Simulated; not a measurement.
# Simulated STM of Cr monolayer on Co(0001), started antiferromagnetic, part 2 of 3

Wanted: filled- and empty-state images of Cr monolayer on Co(0001), started antiferromagnetic.

Plane-wave DFT, PBE, built-in PAW (the session's first sound run).

So far, work function, upper face (eV): step 2 (relaxation) 5.26.

## 3. Band densities for the images

This step: plane-wave DFT, PBE, built-in PAW; Tersoff-Hamann images.

In the Tersoff-Hamann model the current follows the density of the states between the Fermi level and the bias, at the tip's place. That density is a faint tail, so the mesh is dense, empty bands are added and converged tightly, and narrow windows give the spectrum.

The input, input.yaml:

```yaml
crystal:
  lattice:
    - [5.02, 0.0, 0.0]
    - [1.255, 2.1737237635, 0.0]
    - [0.0, 0.0, 25.14244]
  atoms:
    - { symbol: Co, position: [0.0, 0.0, 0.3380737908], spin: 1.7 }
    - { symbol: Co, position: [0.5, 0.0, 0.3380737908], spin: 1.7 }
    - { symbol: Co, position: [0.33333333, 0.66666667, 0.4190368954], spin: 1.7 }
    - { symbol: Co, position: [0.83333333, 0.66666667, 0.4190368954], spin: 1.7 }
    - { symbol: Co, position: [-0.0004570973, 0.0007598931, 0.4987012733], spin: 1.7 }
    - { symbol: Co, position: [0.4994752232, 0.0008274502, 0.4986998253], spin: 1.7 }
    - { symbol: Co, position: [0.3331153661, 0.6671443931, 0.5796328476], spin: 1.7 }
    - { symbol: Co, position: [0.8330558735, 0.66720409, 0.5796314001], spin: 1.7 }
    - { symbol: Cr, position: [-0.0002289544, 0.0004936715, 0.6566289574], spin: 3.0 }
    - { symbol: Cr, position: [0.4997746418, 0.000482718, 0.6566378475], spin: -3.0 }
magnetization:
  spin_polarized: true
kpoints:
  mp_grid: { grid: [18, 30, 1] }
hamiltonian:
  xc: pbe
scf:
  occupations: { method: fermi_dirac, width: 0.05 }
  convergence: { dr2_threshold: 1.0e-09 }
  n_extra_bands: 22
efield:
  axis: 3
  dipole_correction: true
  ramp_position: 0.97
  ramp_width: 0.06
output:
  band_densities:
    - { e_range: [-0.1, 0] }
    - { e_range: [-0.5, 0] }
    - { e_range: [-1.0, 0] }
    - { e_range: [0, 0.1] }
    - { e_range: [0, 0.5] }
    - { e_range: [0, 1.0] }
    - { e_range: [-2.0, -1.8] }
    - { e_range: [-1.8, -1.6] }
    - { e_range: [-1.6, -1.4] }
    - { e_range: [-1.4, -1.2] }
    - { e_range: [-1.2, -1.0] }
    - { e_range: [-1.0, -0.8] }
    - { e_range: [-0.8, -0.6] }
    - { e_range: [-0.6, -0.4] }
    - { e_range: [-0.4, -0.2] }
    - { e_range: [-0.2, 0.0] }
    - { e_range: [0.0, 0.2] }
    - { e_range: [0.2, 0.4] }
    - { e_range: [0.4, 0.6] }
    - { e_range: [0.6, 0.8] }
    - { e_range: [0.8, 1.0] }
    - { e_range: [1.0, 1.2] }
    - { e_range: [1.2, 1.4] }
    - { e_range: [1.4, 1.6] }
    - { e_range: [1.6, 1.8] }
    - { e_range: [1.8, 2.0] }
  band_residual_tolerance: 0.0001
  dos: { projected: true, e_range: [-5, 4] }
  write_potential: true
  write_density: true
  volumetric_format: npy
```

The run is started by

```
> dft run input.yaml --threads 4 --pin off --max-ram 12288MiB --backend cpu --events-out ev --progress --plain --runs-dir out
```

Numbers of over 12 decimals in the logs are rounded to 6 here.

The program printed:

```text
Warning: the band count 104 (scf.n_extra_bands) hosts the net moment |M| = 13.6000 μB (N_el = 164) but caps the reachable moment at 2·n_bands − N_el = 44.0000 μB, below the 111 bands that the automatic rule leaves for it — a moment growing past the seed, or the majority channel's smearing tail, pins there with fewer empty majority states than that count leaves; raise or omit scf.n_extra_bands unless the cap is intended
[...]
Crystal: 10 atoms, lattice volume = 274.357 Å³
Basis set: ecut = 420 eV, 5391 PW (Γ)
Bands: 104, of which v1, the nominal top of the filled ones, is band 82 counted from 1 (81 counted from 0)
Symmetry: 1 space group operations
k-points: 272 of 540 (time reversal used)
[...]
Starting moments: Σ|m| = 19.6 μB on 10 of 10 sites
[...]
SCF iter   1: F=—  HF=-47761.012569 eV  |F-HF|=—  |Δ(HF+E_count)|=         —  Δρ=7.50e-2 (↑7.36e-2 ↓7.50e-2)  dr2=4.64e1  dr2_m=9.29e0  M=11.755 μB ∫|m|=14.090 μB  β_m=1.00  ethr=3.10e-3  p=0.000 e·Å  D=1.20e-6 V/Å  ΔV_dip=-0.00 eV  dr2_dipole=5.55e0  V_vac-E_F(+/−)=7.21/7.21 eV  ⟨swp⟩=8.8  Hψ=264754  notcnv=0  defer=984
[...]
SCF iter  27: F=-47760.628335 eV  HF=-47760.628335 eV  |F-HF|=7.06e-10  |Δ(HF+E_count)|=  1.24e-10  Δρ=2.78e-7 (↑1.03e-7 ↓2.78e-7)  dr2=4.85e-10  dr2_m=2.71e-11  M=11.070 μB ∫|m|=13.555 μB  ethr=1.00e-12  p=-0.018 e·Å  D=-1.21e-2 V/Å  ΔV_dip=0.30 eV  dr2_dipole=7.56e-11  V_vac-E_F(+/−)=5.29/4.98 eV  ⟨swp⟩=14.6  Hψ=216777  notcnv=0
SCF 1 converged in 27 iterations: F = -47760.628335 eV  dr2 = 4.85e-10
[...]
solved again in the potential of the output density, not every published eigenvalue holds within its bar: in spin ↑, 1246 eigenvalues moved, the lowest at band 4; the one that moved furthest (k=15, band 4), published at -91.411 eV, moved by -0.00017 eV, against a bar of 0.00014 eV; in spin ↓, 1741 eigenvalues moved, the lowest at band 6; the one that moved furthest (k=15, band 6), published at -89.230 eV, moved by -0 [...]
WARN: The input density's exchange-correlation potential varies sharply where the density is thin. Do not read a vacuum level from v_tot or v_xc, or from such a field of the output density. On a cell that repeats whose density bears no net charge and no dipole along the vacuum's axis use v_es (v_loc + v_h of the components); under efield.dipole_correction with no amplitude use v_es + v_field, which holds any external [...]
NSCF: frozen V_eff on 195 k-points
efield: sawtooth ramp at fractional position 0.9700 (kept from the solve that this one continues, or follows in the run), width 0.0600; the density the first Hamiltonian is built on has a dipole p = -0.018 e·Å; the dipole correction subtracts the counter field D = -1.21e-2 V/Å, which shifts the + side's vacuum level by +0.30 eV against the − side's; the planar-averaged density in the ramp window peaks in size at 1.1e-5 e/Å³
SCF converged after 27 iterations
Magnetization: 11.0700 μB (87.5350 up, 76.4650 down)
Absolute magnetization: 13.5587 μB (∫|ρ↑−ρ↓|, with the PAW one-centre terms)
[...]
Per-site moments (μB) at R_I (Å): [(1.811431, 1.030734), (1.811432, 1.030734), (1.735380, 1.019344), (1.735437, 1.019391), (1.659022, 1.019391), (1.658890, 1.019344), (0.892120, 0.997514), (0.892170, 0.997532), (-0.281763, 0.997514), (-0.283398, 0.997532)]
Free energy (F): -47760.628335 eV
[...]
Internal energy: -47760.532461 eV  (E = F + TS)
E sigma→0 (E₀):  -47760.580398 eV
Entropy (-TS):   -0.095874 eV (-9.587 meV/atom)
Fermi energy:    4.566567 eV
Dipole field:    D = -0.012069 V/Å  (p = -0.018299 e·Å, saw-weighted, corrected)
Work function:   Φ+ = 5.2872 eV   Φ− = 4.9838 eV
[...]
--- Band table (eV; the first three rows and the last of 544) ---
  k-point 0 ↑: bands = [... 78 lower, 3.5096, 3.6331, 3.6365, 3.6504, 3.8310, 3.9254, 4.0066, 4.0581, ... 18 higher]
  k-point 1 ↑: bands = [... 78 lower, 3.5279, 3.6385, 3.6412, 3.6908, 3.7784, 3.8588, 3.9641, 4.0808, ... 18 higher]
  k-point 2 ↑: bands = [... 78 lower, 3.4930, 3.6117, 3.6333, 3.6523, 3.6879, 3.8673, 3.8962, 4.0566, ... 18 higher]
  k-point 271 ↓: bands = [... 78 lower, 5.0253, 5.0253, 5.2236, 5.2239, 5.5356, 5.5358, 5.7030, 5.7032, ... 18 higher]
--- Band densities, each state counted as filled ---
  window                                       electrons  max residual (eV)  cut levels
  e_range: [-0.1, 0]                 0.266667 + 0.914815             3.9e-6           0
  e_range: [-0.5, 0]                 2.240741 + 3.855556             3.9e-6           0
  e_range: [-1, 0]                  8.172222 + 11.761111             3.9e-6           1
  e_range: [0, 0.1]                  0.307407 + 0.970370             4.8e-6           0
  e_range: [0, 0.5]                  1.874074 + 4.125926             4.7e-5           0
  e_range: [0, 1]                    3.622222 + 9.996296             4.9e-5           0
  e_range: [-2, -1.8]                1.853704 + 1.000000             2.8e-6           0
  e_range: [-1.8, -1.6]              1.996296 + 1.100000             2.9e-6           0
  e_range: [-1.6, -1.4]              2.288889 + 1.924074             2.9e-6           0
  e_range: [-1.4, -1.2]              2.472222 + 2.283333             2.7e-6           0
  e_range: [-1.2, -1]                2.550000 + 2.100000             2.8e-6           1
  e_range: [-1, -0.8]                2.953704 + 3.648148             2.9e-6           1
  e_range: [-0.8, -0.6]              2.166667 + 2.694444             2.9e-6           0
  e_range: [-0.6, -0.4]              1.711111 + 2.353704             2.9e-6           0
  e_range: [-0.4, -0.2]              0.866667 + 1.233333             2.9e-6           0
  e_range: [-0.2, 0]                 0.474074 + 1.831481             3.9e-6           0
  e_range: [0, 0.2]                  0.620370 + 1.664815             8.1e-6           0
  e_range: [0.2, 0.4]                0.853704 + 1.379630             1.0e-5           0
  e_range: [0.4, 0.6]                0.814815 + 2.037037             4.7e-5           0
  e_range: [0.6, 0.8]                0.711111 + 2.287037             4.9e-5           0
  e_range: [0.8, 1]                  0.622222 + 2.627778             4.9e-5           0
  e_range: [1, 1.2]                  0.790741 + 3.227778             4.9e-5           0
  e_range: [1.2, 1.4]                1.072222 + 1.962963             4.5e-5           0
  e_range: [1.4, 1.6]                0.603704 + 1.194444             4.4e-5           0
  e_range: [1.6, 1.8]                0.927778 + 0.605556             4.3e-5           0
  e_range: [1.8, 2]                  0.381481 + 0.425926             3.1e-5           0
```

It took 36 min on 4 threads of Arm Neoverse V1, shared host; peak memory 8.4 GiB; 2.4 h of CPU time.

The column dr2 measures how far the density is from self-consistency, as an energy; F and HF (Harris–Foulkes) agree once it is small.

Numbers from this step:

```yaml
energy_at_zero_smearing: -47760.5804 eV
total_moment: 11.07 μB
work_function_upper_face: 5.287 eV
work_function_lower_face: 4.984 eV
dipole_along_the_normal: -0.01830 e·Å
decay_constant_at_minus_0p1_v: 1.200 Å⁻¹
decay_constant_at_minus_0p5_v: 1.186 Å⁻¹
decay_constant_at_minus_1_v: 1.212 Å⁻¹
decay_constant_at_plus_0p1_v: 1.191 Å⁻¹
decay_constant_at_plus_0p5_v: 1.199 Å⁻¹
decay_constant_at_plus_1_v: 1.217 Å⁻¹
step_between_the_vacuum_levels: 0.3035 eV
```

Tip height over the top atom over a1 and a2. Constant current at the density 8.705e-05 e/Å^3, sample bias +0.1 V.

Ten even steps from '0' (2.995 Å) to '9' (3.007 Å):
```
997422469997422469
997421247997421247
887420136886420146
676420024676410024
465410003465410003
444410001444410002
244310000244310001
133310000123310000
122221000122221000
122222111122222111
222222333222222333
432223444432223444
443234455443234455
644234567643234567
864334578864334578
975334589975334589
986433589985433589
996433479996423479
```
Columns: a1 from 0 to 0.944; rows upwards: a2 from 0 to 0.944.

Tip height over the top atom over a1 and a2. Constant current at the density 5.091e-04 e/Å^3, sample bias +1 V.

Ten even steps from '0' (2.977 Å) to '9' (3.025 Å):
```
997522368997522368
997521257997521257
887521136887521136
777520025787520025
576520013676520013
466420002466420002
355421001355421001
344431001344431001
234432111234432111
333333222333333222
333333333333333333
443334455443334455
654334566654334566
764334677764334677
875434678875434678
976434689986434689
986433579986433579
997433479997433479
```
Columns: a1 from 0 to 0.944; rows upwards: a2 from 0 to 0.944.

Tip height over the top atom over a1 and a2. Constant current at the density 4.752e-04 e/Å^3, sample bias +1 V, tip polarisation 0.4 along the up spin.

Values in Å, 12 rows by 16 columns, each cell a mean:
```
3.026 3.023 3.010 2.996 2.987 2.991 3.003 3.018 3.026 3.023 3.011 2.996 2.987 2.990 3.003 3.017
3.021 3.020 3.011 2.996 2.984 2.984 2.995 3.010 3.021 3.021 3.011 2.996 2.984 2.984 2.994 3.009
3.011 3.015 3.009 2.996 2.982 2.977 2.984 2.998 3.011 3.015 3.009 2.996 2.982 2.977 2.984 2.997
3.003 3.009 3.005 2.995 2.983 2.976 2.978 2.990 3.003 3.009 3.005 2.995 2.983 2.976 2.978 2.989
2.994 3.000 3.001 2.995 2.986 2.978 2.977 2.984 2.994 3.001 3.001 2.995 2.986 2.978 2.977 2.984
2.990 2.996 2.997 2.994 2.989 2.983 2.981 2.984 2.991 2.996 2.997 2.994 2.989 2.983 2.981 2.984
2.992 2.994 2.995 2.994 2.993 2.991 2.990 2.991 2.992 2.994 2.995 2.995 2.993 2.991 2.990 2.991
2.998 2.996 2.994 2.994 2.996 2.998 2.999 3.000 2.998 2.996 2.994 2.994 2.996 2.998 2.999 3.000
3.008 3.002 2.997 2.995 2.997 3.004 3.009 3.011 3.008 3.002 2.997 2.995 2.997 3.003 3.009 3.011
3.016 3.008 3.000 2.995 2.997 3.005 3.014 3.019 3.016 3.009 3.000 2.995 2.997 3.005 3.013 3.019
3.024 3.016 3.004 2.995 2.995 3.003 3.015 3.024 3.024 3.017 3.005 2.995 2.995 3.003 3.014 3.023
3.027 3.021 3.008 2.996 2.992 2.998 3.011 3.023 3.027 3.021 3.008 2.996 2.992 2.998 3.011 3.023
```
Columns: a1 from 0 to 0.944; rows upwards: a2 from 0 to 0.944.

Tip height over the top atom over a1 and a2. Constant current at the density 1.152e-03 e/Å^3, sample bias -1 V.

Ten even steps from '_' (2.985 Å) to '@' (3.010 Å):
```
____--++##%%**==::____--++##%%**==::
....::++##%%##++::....::++##%%##++::
::..--++%%@@%%**==::..--++##@@%%**==
--::--++%%@@@@%%++--::--++%%@@@@##++
==--==++%%@@@@%%**==--==++%%@@@@%%**
**====**##@@@@@@##**====**##@@@@@@##
##**++**##@@@@@@%%##**++**##@@@@@@%%
##******##%%@@@@%%##******##%%@@@@%%
%%##**####%%%%%%%%%%##**####%%%%%%%%
##############%%################%%##
############******############******
****######****++++****######****++++
==****####**++======****####**++====
--==**####**==--::--==**####**==--::
::--++####**==::::::--++####**==::::
..::==**##**==::....::==**##**==::..
__..==**####++::____..==**####++::__
__..--**####**--..__..--**####**--..
```
Columns: a1 from 0 to 0.944; rows upwards: a2 from 0 to 0.944.

Density over a1 and a2. Constant height 5 Å over the top atom, sample bias +1 V.

Values in units of 1e-6 e/Å³, 12 rows by 16 columns, each cell a mean:
```
3.9 3.9 3.9 3.9 3.9 3.9 3.9 3.9 3.9 3.9 3.9 3.9 3.9 3.9 3.9 3.9
3.9 3.9 3.9 3.9 3.9 3.9 3.9 3.9 3.9 3.9 3.9 3.9 3.9 3.9 3.9 3.9
3.9 3.9 3.9 3.9 3.9 3.9 3.9 3.9 3.9 3.9 3.9 3.9 3.9 3.9 3.9 3.9
3.9 3.9 3.9 3.9 3.9 3.9 3.9 3.9 3.9 3.9 3.9 3.9 3.9 3.9 3.9 3.9
3.9 3.9 3.9 3.9 3.9 3.9 3.9 3.9 3.9 3.9 3.9 3.9 3.9 3.9 3.9 3.9
3.9 3.9 3.9 3.9 3.9 3.9 3.9 3.9 3.9 3.9 3.9 3.9 3.9 3.9 3.9 3.9
3.9 3.9 3.9 3.9 3.9 3.9 3.9 3.9 3.9 3.9 3.9 3.9 3.9 3.9 3.9 3.9
3.9 3.9 3.9 3.9 3.9 3.9 3.9 3.9 3.9 3.9 3.9 3.9 3.9 3.9 3.9 3.9
3.9 3.9 3.9 3.9 3.9 3.9 3.9 3.9 3.9 3.9 3.9 3.9 3.9 3.9 3.9 3.9
3.9 3.9 3.9 3.9 3.9 3.9 3.9 3.9 3.9 3.9 3.9 3.9 3.9 3.9 3.9 3.9
3.9 3.9 3.9 3.9 3.9 3.9 3.9 3.9 3.9 3.9 3.9 3.9 3.9 3.9 3.9 3.9
3.9 3.9 3.9 3.9 3.9 3.9 3.9 3.9 3.9 3.9 3.9 3.9 3.9 3.9 3.9 3.9
```
Columns: a1 from 0 to 0.944; rows upwards: a2 from 0 to 0.944.

Table of local density of states 4 A over the top atom by energy, zero at the Fermi level; values in e/(Å³ eV):

```
energy (eV)  mean over the cell  over the first top atom  over the second top atom  over Cr (atom 9)  over Co (atom 7)
      -1.90              3.5e-6                   3.5e-6                    3.5e-6            3.5e-6            3.6e-6
      -1.70              8.8e-6                   8.5e-6                    8.5e-6            8.5e-6            8.9e-6
      -1.50              1.8e-5                   1.7e-5                    1.7e-5            1.7e-5            1.8e-5
      -1.30              1.2e-5                   1.1e-5                    1.1e-5            1.1e-5            1.2e-5
      -1.10              1.4e-5                   1.4e-5                    1.4e-5            1.4e-5            1.4e-5
      -0.90              1.8e-5                   1.7e-5                    1.7e-5            1.7e-5            1.8e-5
      -0.70              4.3e-5                   4.2e-5                    4.2e-5            4.2e-5            4.4e-5
      -0.50              1.2e-4                   1.2e-4                    1.2e-4            1.2e-4            1.3e-4
      -0.30              2.5e-4                   2.5e-4                    2.5e-4            2.5e-4            2.5e-4
      -0.10              9.4e-5                   9.4e-5                    9.4e-5            9.4e-5            9.4e-5
      -0.05              9.5e-5                   9.5e-5                    9.5e-5            9.5e-5            9.5e-5
       0.05              8.4e-5                   8.4e-5                    8.4e-5            8.4e-5            8.4e-5
       0.10              7.1e-5                   7.1e-5                    7.1e-5            7.1e-5            7.0e-5
       0.30              5.2e-5                   5.2e-5                    5.3e-5            5.2e-5            5.2e-5
       0.50              4.2e-5                   4.3e-5                    4.3e-5            4.3e-5            4.2e-5
       0.70              3.4e-5                   3.5e-5                    3.5e-5            3.5e-5            3.3e-5
       0.90              3.0e-5                   3.1e-5                    3.1e-5            3.1e-5            2.8e-5
       1.10              2.7e-5                   3.0e-5                    3.0e-5            3.0e-5            2.6e-5
       1.30              2.6e-5                   2.9e-5                    2.9e-5            2.9e-5            2.4e-5
       1.50              2.4e-5                   2.4e-5                    2.4e-5            2.4e-5            2.4e-5
       1.70              5.0e-5                   5.1e-5                    5.1e-5            5.1e-5            5.0e-5
       1.90              8.0e-5                   8.1e-5                    8.1e-5            8.1e-5            8.0e-5
```

Spin polarisation of the vacuum states at 4 A against energy, zero at the Fermi level:

| energy (eV) | mean over the cell | over the first top atom | over the second top atom | over Cr (atom 9) | over Co (atom 7) |
| --- | --- | --- | --- | --- | --- |
| -1.90 | -0.599 | -0.614 | -0.614 | -0.614 | -0.597 |
| -1.70 | -0.394 | -0.405 | -0.404 | -0.405 | -0.391 |
| -1.50 | 0.0802 | 0.0750 | 0.0752 | 0.0750 | 0.0865 |
| -1.30 | -0.326 | -0.346 | -0.347 | -0.346 | -0.309 |
| -1.10 | -0.410 | -0.419 | -0.419 | -0.419 | -0.407 |
| -0.90 | -0.246 | -0.240 | -0.240 | -0.240 | -0.249 |
| -0.70 | -0.0429 | -0.0524 | -0.0530 | -0.0524 | -0.0385 |
| -0.50 | 0.566 | 0.567 | 0.567 | 0.567 | 0.564 |
| -0.30 | 0.187 | 0.187 | 0.187 | 0.187 | 0.187 |
| -0.10 | -0.313 | -0.309 | -0.309 | -0.309 | -0.315 |
| -0.05 | -0.427 | -0.423 | -0.424 | -0.423 | -0.429 |
| 0.05 | -0.547 | -0.542 | -0.544 | -0.542 | -0.550 |
| 0.10 | -0.529 | -0.524 | -0.525 | -0.524 | -0.532 |
| 0.30 | -0.0373 | -0.0313 | -0.0307 | -0.0313 | -0.0413 |
| 0.50 | 0.0411 | 0.0449 | 0.0448 | 0.0449 | 0.0412 |
| 0.70 | -0.122 | -0.119 | -0.118 | -0.119 | -0.122 |
| 0.90 | 0.0223 | 0.0163 | 0.0174 | 0.0163 | 0.0244 |
| 1.10 | 0.0471 | 0.0528 | 0.0540 | 0.0528 | 0.0380 |
| 1.30 | -0.113 | -0.137 | -0.136 | -0.137 | -0.0982 |
| 1.50 | -0.0977 | -0.100 | -0.0990 | -0.100 | -0.0901 |
| 1.70 | -0.223 | -0.215 | -0.215 | -0.215 | -0.221 |
| 1.90 | -0.145 | -0.143 | -0.143 | -0.143 | -0.143 |

States from 0 to 0.5 eV. Planar mean of the window's density against height over the top atom:

```
height over the top atom (Å)  planar mean of the window's density (e/Å³)
                        1.50                                     0.00791
                        1.75                                     0.00491
                        2.00                                     0.00291
                        2.25                                     0.00169
                        2.50                                      9.7e-4
                        2.75                                      5.4e-4
                        3.00                                      3.1e-4
                        3.25                                      1.7e-4
                        3.50                                      9.4e-5
                        3.75                                      5.2e-5
                        4.00                                      2.9e-5
                        4.25                                      1.6e-5
                        4.50                                      8.6e-6
                        4.75                                      4.7e-6
                        5.00                                      2.5e-6
                        5.25                                      1.4e-6
                        5.50                                      7.5e-7
                        5.75                                      4.0e-7
                        6.00                                      2.2e-7
                        6.25                                      1.2e-7
                        6.50                                      6.5e-8
                        6.75                                      3.5e-8
                        7.00                                      1.9e-8
```

Projected DOS per atom over height of the atomic layer and energy from the Fermi level. Layers: Co2 Co2 Co2 Co2 Cr2 from below.

Ten even steps from '0' (0.11 states/eV) to '9' (3.13 states/eV), each cell a mean:
```
00000
00000
00001
00001
00002
00005
22239
55436
43335
32323
32345
88879
97775
75574
64541
97763
55552
34553
34342
23342
23320
02210
```
Columns: height of the atomic layer (Å) from 8.5 to 16.5; rows upwards: energy from the Fermi level (eV) from -4.97 to 3.92.

Site moment by atom:

| atom | site moment (μB) |
| --- | --- |
| Co1 | 1.81 |
| Co2 | 1.81 |
| Co3 | 1.74 |
| Co4 | 1.74 |
| Co5 | 1.66 |
| Co6 | 1.66 |
| Co7 | 0.89 |
| Co8 | 0.89 |
| Cr9 | -0.28 |
| Cr10 | -0.28 |

Spin density in the ca plane at fractional y = 0.000, with atoms of Co and Cr within 0.2 Å of it.

Ten even steps from '0' (-0.4 e/Å³) to '9' (5.6 e/Å³), each cell a mean:
```
01352000000002520000000000000000000000000000
00010000000000100000000000000000000000000000
00000000000000000000000000000000000000000000
00000000000000000000000000000000000000000000
00010000000000100000000000000000000000000000
01352000000002520000000000000000000000000000
01593000000014930000000000000000000000000000
00121000000001210000000000000000000000000000
00000000000000000000000000000000000000000000
00000000000000000000000000000000000000000000
00000000000000000000000000000000000000000000
00121000000001210000000000000000000000000000
01593000000014930000000000000000000000000000
```
Columns run along c (16.0 Å, from fractional 0.30 to 0.94 of the cell), rows up along a (5.0 Å). Atoms in or near the plane, at fractional coordinates: Co at (0.34, 0.00), Co at (0.34, 0.50), Co at (0.50, 0.00), Co at (0.50, 0.50), Cr at (0.66, 0.00), Cr at (0.66, 0.50).

(Continued in part 3 of 3.)

[Logs are printed without paths, hosts, clocks, repeated set-up lines and the standing remarks that a program may print on its own settings, such as how far it seeks lower states.]

[Hosts, paths, dates, database ids (printed as entryN), source tags and the programs' standing remarks are cut or masked in the printed files.]
